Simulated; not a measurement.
# Ti-Ag-Ti stack of (100) layers: lattice stability ahead of a resistivity run

Question: is the lattice of Ti-Ag-Ti stack of (100) layers stable, and if so, what are its coupling constant and resistivity?

Calculated with an electronic-structure code; DFT PBEsol, scalar-relativistic, plane waves, PAW; PAW set soft_1.

## (1) Starting point

The cell holds 3 atoms: 2 Ti and 1 Ag. Cell: a = 2.892 Å, b = 2.892 Å, c = 15.090 Å, α = 90.0°, β = 90.0°, γ = 90.0°. Vacuum lies along c.

## (2) Quick single point

A single point on a coarse mesh shows the starting pressure, whether the crystal is a metal and what a step costs.

Input file input.yaml:

```yaml
crystal:
  lattice:
    - [2.89207, 0.0, 0.0]
    - [0.0, 2.89207, 0.0]
    - [0.0, 0.0, 15.09]
  atoms:
    - { symbol: Ti, position: [0.0, 0.0, 0.36447979] }
    - { symbol: Ag, position: [0.5, 0.5, 0.5] }
    - { symbol: Ti, position: [0.0, 0.0, 0.63552021] }
  periodic: [true, true, false]
kpoints:
  mp_grid: { grid: [6, 6, 1] }
hamiltonian:
  xc: pbesol
  pseudopotentials: { kind: paw, paw: { folder: soft_1 }, xc_functional: pbe }
scf:
  occupations: { method: gaussian, width: 0.1 }
output:
  forces: true
  stress: true
  eigenvalues: true
```

Started as:

```console
dft run input.yaml --threads 4 --pin off --max-ram 12288MiB --backend cpu --events-out ev --progress --plain --runs-dir out
```

Numbers of over 12 decimals in the logs are rounded to 6 here.

Log:

```text
[the first part of the log is left out]
Entropy (-TS):   -0.022403 eV (-7.468 meV/atom)
Fermi energy:    -4.097594 eV
--- Per-component energies (eV) ---
  E_band       = -1387.647108
  E_kinetic    = 1022.543938
  E_local      = -127648.296661  (includes V_loc(G=0)·N_el)
  E_nonlocal   = 158.410895
  E_hartree    = 63204.374455
  E_xc         = -384.687479
  E_vxc        = -485.709508  (∫ρ·V_xc dr)
  E_paw        = -5920.187061  (= ΣΔE_a)
  E_vpaw       = -843.337931  (= ΣTr[D̂ρ^β])
  E_aug_tail   = 0.000212  (compensation charges beyond the density's cutoff)
  E_ewald      = 57099.946675
  E_core_change = 0.601509  (= ΣΔE_core)
  E_smearing   = -0.022403  (= −TS)
  E_closure    = 0.000000  (closes the sum)
  Σ components = -12467.315921   (vs F -12467.315921, Δ=0.00e0)
--- Forces (eV/Å), atoms counted from 1 ---
  atom   1  Ti    -0.00000000     0.00000000     0.31793386
  atom   2  Ag     0.00000000    -0.00000000     0.00000000
  atom   3  Ti    -0.00000000     0.00000000    -0.31793386
  max |Σ_I F_I| component: 1.23e-25 eV/Å
--- 2D stress c σ (N/m, compression-positive) ---
       -9.740358      -0.000000       0.000000
       -0.000000      -9.740358      -0.000000
        0.000000       0.000000       0.000000
  P = ½ c Tr σ = -9.7404 N/m
--- Band table (eV; the first three rows and the last of 10) ---
  k-point 0: bands = ["-96.5994", "-61.0402", "-61.0368", "-60.0751", "-60.0072", "-60.0072", "-37.6116", "-37.6036", "-37.0857", "-37.0857", "-37.0854", "-37.0854", "-10.9271", "-10.1994", "-9.7547", "-8.5673", "-8.5673", "-8.1254", "-7.9903", "-5.4824", "-4.9114", "-4.7691", "-4.1424", "-4.0538", "-2.8554", "-2.4275"]
  k-point 1: bands = ["-96.5980", "-61.0285", "-61.0264", "-60.0742", "-60.0280", "-60.0055", "-37.6007", "-37.5940", "-37.1804", "-37.1800", "-37.0776", "-37.0774", "-10.4696", "-9.8726", "-9.5327", "-9.0992", "-8.5376", "-8.2042", "-7.2957", "-5.3488", "-4.5933", "-4.4993", "-4.0497", "-3.9327", "-3.4472", "-2.3700"]
  k-point 2: bands = ["-96.5952", "-61.0057", "-61.0051", "-60.0723", "-60.0692", "-60.0022", "-37.5788", "-37.5747", "-37.3670", "-37.3652", "-37.0615", "-37.0612", "-10.0700", "-9.7078", "-9.1119", "-8.5973", "-8.4798", "-8.2291", "-5.7143", "-5.1044", "-4.5934", "-4.2357", "-4.0181", "-3.6110", "-3.0229", "-2.3677"]
  k-point 9: bands = ["-96.5883", "-60.9514", "-60.9512", "-60.0838", "-60.0838", "-60.0639", "-37.5305", "-37.5254", "-37.4096", "-37.4096", "-37.4088", "-37.4088", "-10.3592", "-9.7168", "-9.7168", "-8.9272", "-7.3082", "-5.7898", "-5.1396", "-4.7591", "-4.7591", "-3.3970", "-3.3970", "-2.5146", "-2.4609", "-0.6994"]
```

Run time: 1.8 s. Hardware: 4 threads of Arm Neoverse V1, shared host; peak memory 0.58 GiB.

Numbers from this step:

- metallic on mesh: yes
- gap on the k-mesh: 0 eV

## (3) Relaxing cell and atoms

The structure is brought to rest under this functional.

Changes to input.yaml since step 2:

```diff
@@ -11,3 +11,3 @@
 kpoints:
-  mp_grid: { grid: [6, 6, 1] }
+  mp_grid: { grid: [10, 10, 1] }
 hamiltonian:
@@ -21 +21,6 @@
   eigenvalues: true
+relax:
+  adjacent_minimum: "off"
+  f_tol: 0.005
+  max_steps: 80
+  cell: { stress_2d_tol: 0.02 }
```

Log:

```text
Warning: crystal.periodic: the lattice vector that does not repeat stood 0.000° off the slab's normal, 15.090 Å along it as the deck builds it. The run solves the slab on a vector along the normal, 31.980 Å long, with every atom where it was (on the deck's vector they left 11.00 Å outside them, and the widest stretch free of ions among them is 2.04 Å). A fractional position that the run reports is one of the run's ce [...]
crystal.periodic: the lattice vector that does not repeat stood 0.000° off the slab's normal, 15.090 Å along it as the deck builds it. The run solves the slab on a vector along the normal, 31.980 Å long, with every atom where it was (on the deck's vector they left 11.00 Å outside them, and the widest stretch free of ions among them is 2.04 Å). A fractional position that the run reports is one of the run's cell, which [...]
[...]
Crystal: 3 atoms, lattice volume = 267.483 Å³
Basis set: ecut = 420 eV, 5191 PW (Γ), exchange–correlation on 40×40×432 points (8 copies of the dense FFT grid, shifted against one another)
Bands: 26, of which v1, the nominal top of the filled ones, is band 22 counted from 1 (21 counted from 0)
Symmetry: 16 space group operations
[...]
k-points: 21 of 100
[...]
SCF iter   1: F=—  HF=-12469.570544 eV  |F-HF|=—  |Δ(HF+E_count)|=         —  Δρ=5.13e-2  dr2=1.06e1  ethr=3.10e-3  ⟨swp⟩=11.6  Hψ=3715  notcnv=0
[...]
SCF iter  11: F=-12467.282155 eV  HF=-12467.282155 eV  |F-HF|=3.45e-8  |Δ(HF+E_count)|=   2.55e-7  Δρ=4.00e-6  dr2=3.05e-8  ethr=2.33e-10  ⟨swp⟩=12.5  Hψ=3121  notcnv=0
SCF 1 converged in 11 iterations: F = -12467.282155 eV  dr2 = 3.05e-8
[...]
relax step   1: F+E_penalty+E_count = -12467.28215479 eV  Δ(F+E_penalty+E_count) = +0.000e0 eV  max|allowed force component| = 3.328e-1 eV/Å  Δτ_max = 0.0000 Å  P = -9.530 N/m  Ω = 267.483 Å³  fix = [c, alpha, beta]  reactions: c -0.000 N/m  (11 SCF iters, dr2 threshold 1.00e-7 eV, accepted)
Crystal: 3 atoms, lattice volume = 242.042 Å³
Basis set: ecut = 420 eV, 4831 PW (Γ), exchange–correlation on 40×40×432 points (8 copies of the dense FFT grid, shifted against one another)
[...]
iter 1 solved again at ethr=8.97e-4 eV; its pass at ethr=3.10e-3 eV (dr2=3.86e-1 eV) is discarded
[...]
SCF iter  10: F=-12467.573088 eV  HF=-12467.573088 eV  |F-HF|=6.10e-9  |Δ(HF+E_count)|=   1.65e-8  Δρ=1.33e-6  dr2=7.12e-9  ethr=1.03e-10  ⟨swp⟩=3.2  Hψ=2067  notcnv=0
SCF 2 converged in 10 iterations: F = -12467.573088 eV  dr2 = 7.12e-9
relax step   2: F+E_penalty+E_count = -12467.57308771 eV  Δ(F+E_penalty+E_count) = -2.909e-1 eV  max|allowed force component| = 5.687e-1 eV/Å  Δτ_max = 0.0602 Å  P = -1.642 N/m  Ω = 242.042 Å³  energy of the carried Pulay correction = +1.108e-3 eV  fix = [c, alpha, beta]  reactions: c -0.000 N/m  (10 SCF iters, dr2 threshold 3.00e-7 eV, accepted)
Crystal: 3 atoms, lattice volume = 224.838 Å³
Basis set: ecut = 420 eV, 4423 PW (Γ), exchange–correlation on 40×40×432 points (8 copies of the dense FFT grid, shifted against one another)
[...]
SCF iter  11: F=-12467.694416 eV  HF=-12467.694416 eV  |F-HF|=5.12e-9  |Δ(HF+E_count)|=   3.14e-8  Δρ=5.23e-7  dr2=9.62e-10  ethr=4.77e-11  ⟨swp⟩=3.9  Hψ=2265  notcnv=0
SCF 3 converged in 11 iterations: F = -12467.694416 eV  dr2 = 9.62e-10
relax step   3: F+E_penalty+E_count = -12467.69441585 eV  Δ(F+E_penalty+E_count) = -1.213e-1 eV  max|allowed force component| = 1.527e-1 eV/Å  Δτ_max = 0.1528 Å  P = +1.872 N/m  Ω = 224.838 Å³  energy of the carried Pulay correction = +1.923e-3 eV  fix = [c, alpha, beta]  reactions: c +0.000 N/m  (11 SCF iters, dr2 threshold 3.00e-7 eV, accepted)
[...]
relax step   4: F+E_penalty+E_count = -12467.70173656 eV  Δ(F+E_penalty+E_count) = -7.321e-3 eV  max|allowed force component| = 1.206e-2 eV/Å  Δτ_max = 0.0161 Å  P = -0.503 N/m  Ω = 228.938 Å³  energy of the carried Pulay correction = +1.723e-3 eV  fix = [c, alpha, beta]  reactions: c -0.000 N/m  (7 SCF iters, dr2 threshold 3.00e-7 eV, accepted)
[...]
relax step   5: F+E_penalty+E_count = -12467.70234264 eV  Δ(F+E_penalty+E_count) = -6.061e-4 eV  max|allowed force component| = 1.543e-3 eV/Å  Δτ_max = 0.0029 Å  P = -0.011 N/m  Ω = 227.772 Å³  energy of the carried Pulay correction = +1.780e-3 eV  fix = [c, alpha, beta]  reactions: c -0.000 N/m  (6 SCF iters, dr2 threshold 3.00e-7 eV, accepted)
Basis set: ecut = 420 eV, 4455 PW (Γ), exchange–correlation on 36×36×432 points (8 copies of the dense FFT grid, shifted against one another)
[...]
SCF iter   9: F=-12467.699803 eV  HF=-12467.699803 eV  |F-HF|=3.64e-12  |Δ(HF+E_count)|=  2.64e-10  Δρ=2.78e-8  dr2=2.28e-12  ethr=1.00e-12  ⟨swp⟩=12.7  Hψ=3731  notcnv=0
SCF 6 converged in 9 iterations: F = -12467.699803 eV  dr2 = 2.28e-12
relax step   6: F+E_penalty+E_count = -12467.69980319 eV  Δ(F+E_penalty+E_count) = +2.539e-3 eV  max|allowed force component| = 8.358e-4 eV/Å  Δτ_max = 0.0000 Å  P = +0.005 N/m  Ω = 227.772 Å³  fix = [c, alpha, beta]  reactions: c +0.000 N/m  stress off target by 4.73e-3 N/m on what of the cell is left free  SCF on the basis re-selected at this cell (its energy is not comparable with the rows above)  (9 SCF iters)
basis re-selected at this cell: Δ(F+E_penalty+E_count) = +2.539e-3 eV, ΔP = +0.016 N/m vs the last step (what re-selecting the basis moved, of the pressure what is left beyond the Pulay correction that the steps carried, after the strain that the cell walked since its last selection, with what the two solves' SCF thresholds leave and, on support functions, any second-order correction that the steps lacked; it is no measure of the basis error at this ecutwfc). The dense FFT grid was sized anew with the basis: this SCF ran on 18×18×216 points, the steps before it on 20×20×216, so part of this shift can come from that change (see relax.cell in the input reference). [rest of the remark cut]
SCF converged after 9 iterations
Free energy (F): -12467.699803 eV
[...]
Internal energy: -12467.672787 eV  (E = F + TS)
E sigma→0 (E₀):  -12467.686295 eV
Entropy (-TS):   -0.027016 eV (-9.005 meV/atom)
Fermi energy:    -4.450420 eV
[...]
--- Forces (eV/Å), atoms counted from 1 ---
  atom   1  Ti     0.00000000     0.00000000     0.00083585
  atom   2  Ag     0.00000000    -0.00000000     0.00000000
  atom   3  Ti    -0.00000000    -0.00000000    -0.00083585
  max |Σ_I F_I| component: 1.63e-27 eV/Å
--- 2D stress c σ (N/m, compression-positive) ---
        0.004732       0.000000      -0.000000
        0.000000       0.004732      -0.000000
       -0.000000      -0.000000       0.000000
  P = ½ c Tr σ = 0.0047 N/m
--- Band table (eV; the first three rows and the last of 21) ---
  k-point 0: bands = [... 18 lower, -8.0644, -6.3158, -5.5509, -5.4611, -4.5967, -4.4828, -3.9776, -2.0172]
  k-point 1: bands = [... 18 lower, -8.1857, -6.2103, -5.3835, -5.3027, -4.4688, -4.4040, -4.0921, -2.0912]
  k-point 2: bands = [... 18 lower, -7.4669, -5.9773, -5.0043, -4.8670, -4.5951, -4.1744, -3.8950, -2.1440]
  k-point 20: bands = [... 18 lower, -5.8479, -4.9190, -4.9190, -3.6767, -3.6767, -2.3903, -2.1346, 0.0628]
--- Relaxed structure (5 steps of the walk, 5 accepted, 1 SCFs on fresh bases) ---
  F+E_penalty+E_count = -12467.69980319 eV   max|allowed force component| = 8.358e-4 eV/Å   (the final SCF, on the basis selected at the relaxed cell)
  cell:  # Å, volume = 227.7718 Å³
    - [2.668767, 0, 0]
    - [0, 2.668767, 0]
    - [0, 0, 31.9799998756]
  atoms:
    - { symbol: Ti, position: [0, 0, 0.168494] }
    - { symbol: Ag, position: [0.500000, 0.500000, 0.235929] }
    - { symbol: Ti, position: [0, 0, 0.303363] }
```

Elapsed: 19 s, on 4 threads; peak memory 0.62 GiB; 72 s of CPU time.

Step by step:

```tsv
step	energy less that of the first step (eV)	largest force component (eV/Å)	volume (Å³)
1	0.0000	0.3328	267.48
2	-0.2909	0.5687	242.04
3	-0.4123	0.1527	224.84
4	-0.4196	0.0121	228.94
5	-0.4202	0.0015	227.77
6*	-0.4176	0.0008	227.77
```

Relaxation steps marked * repeat the geometry before them on a plane-wave basis chosen anew for their cell, so energy and pressure can jump there.

The run keeps the 16 symmetry operations that it works with, so distortions that break them were not tested.

```tsv
cell as run	before	after	change
a (Å)	2.892	2.669	-7.7 %
b (Å)	2.892	2.669	-7.7 %
```

The atoms that moved most (Å, along periodic axes as changes of fractional coordinates times the final cell, across vacuum about the mean position):

```tsv
atom	dx	dy	dz	length
Ti3	0.000	0.000	0.112	0.112
Ti1	0.000	0.000	-0.112	0.112
```

Final coordinates:

```cif
data_structure
_symmetry_space_group_name_H-M 'P 1'
_symmetry_Int_Tables_number 1
_cell_length_a 2.6688
_cell_length_b 2.6688
_cell_length_c 31.9800
_cell_angle_alpha 90.000
_cell_angle_beta 90.000
_cell_angle_gamma 90.000
_cell_volume 227.77
loop_
_atom_site_label
_atom_site_type_symbol
_atom_site_fract_x
_atom_site_fract_y
_atom_site_fract_z
_atom_site_occupancy
Ti1 Ti 0.00000 0.00000 0.16849 1
Ag2 Ag 0.50000 0.50000 0.23593 1
Ti3 Ti 0.00000 0.00000 0.30336 1
```

The relaxation ends with a largest force component of 8.4e-4 eV/Å.

## (4) Tight relaxation

Phonons are second derivatives about the minimum, so the remaining forces must be small: the thresholds are tightened.

input.yaml, the sections that differ from step 3:

```yaml
crystal:
  lattice:
    - [2.66876733, 0.0, 0.0]
    - [0.0, 2.66876733, 0.0]
    - [0.0, 0.0, 31.9799998756]
  atoms:
    - { symbol: Ti, position: [0.0, 0.0, 0.168494033] }
    - { symbol: Ag, position: [0.5, 0.5, 0.2359287064] }
    - { symbol: Ti, position: [0.0, 0.0, 0.3033633797] }
  periodic: [true, true, false]
kpoints:
  mp_grid: { grid: [12, 12, 1] }
scf:
  occupations: { method: methfessel_paxton, width: 0.2 }
relax:
  adjacent_minimum: "off"
  f_tol: 0.001
  max_steps: 60
  cell: { stress_2d_tol: 0.002 }
# hamiltonian, output: as in step 3
```

Log:

```text
[the first part of the log is left out]
  E_paw        = -5921.405016  (= ΣΔE_a)
  E_vpaw       = -845.526107  (= ΣTr[D̂ρ^β])
  E_aug_tail   = 0.000213  (compensation charges beyond the density's cutoff)
  E_ewald      = 66703.846339
  E_core_change = 0.601509  (= ΣΔE_core)
  E_smearing   = -0.008073  (= −TS)
  E_closure    = -0.000000  (closes the sum)
  Σ components = -12467.681581   (vs F -12467.681581, Δ=0.00e0)
[...]
--- 2D stress c σ (N/m, compression-positive) ---
        0.000334      -0.000000       0.000000
       -0.000000       0.000334       0.000000
        0.000000       0.000000       0.000000
  P = ½ c Tr σ = 0.0003 N/m
--- Band table (eV; the first three rows and the last of 28) ---
[...]
--- Relaxed structure (4 steps of the walk, 4 accepted, 1 SCFs on fresh bases) ---
[...]
cell:  # Å, volume = 227.3699 Å³
    - [2.666412, 0, 0.0]
    - [0, 2.666412, 0.0]
    - [0.0, 0.0, 31.9799998756]
  atoms:
    - { symbol: Ti, position: [0, 0, 0.168336] }
    - { symbol: Ag, position: [0.500000, 0.500000, 0.235929] }
    - { symbol: Ti, position: [0, 0, 0.303521] }
```

Run time: 17 s. Hardware: 4 threads; peak memory 0.62 GiB; 66 s of CPU time.

Step by step:

```tsv
step	energy less that of the first step (eV)	largest force component (eV/Å)	volume (Å³)
1	0.0000	0.0148	227.77
2	-0.0001	0.0136	227.50
3	-0.0001	0.0006	227.33
4	-0.0001	0.0000	227.37
5	-0.0001	0.0000	227.37
```

The log counts 1 steps on a newly chosen plane-wave basis, not all of them marked here; energy and pressure can jump at such steps.

```tsv
cell as run	before	after	change
a (Å)	2.669	2.666	-0.1 %
b (Å)	2.669	2.666	-0.1 %
```

The relaxed structure:

```xyz
3
Lattice="2.6664 0.0000 0.0000 0.0000 2.6664 0.0000 0.0000 0.0000 31.9800" Properties=species:S:1:pos:R:3
Ti    0.0000    0.0000    5.3834
Ag    1.3332    1.3332    7.5450
Ti    0.0000    0.0000    9.7066
```

[end of part 1 of 3]

[Logs are printed without paths, hosts, clocks, repeated set-up lines and the standing remarks that a program may print on its own settings, such as how far it seeks lower states.]

[Hosts, paths, dates, database ids (printed as entryN), source tags and the programs' standing remarks are cut or masked in the printed files.]
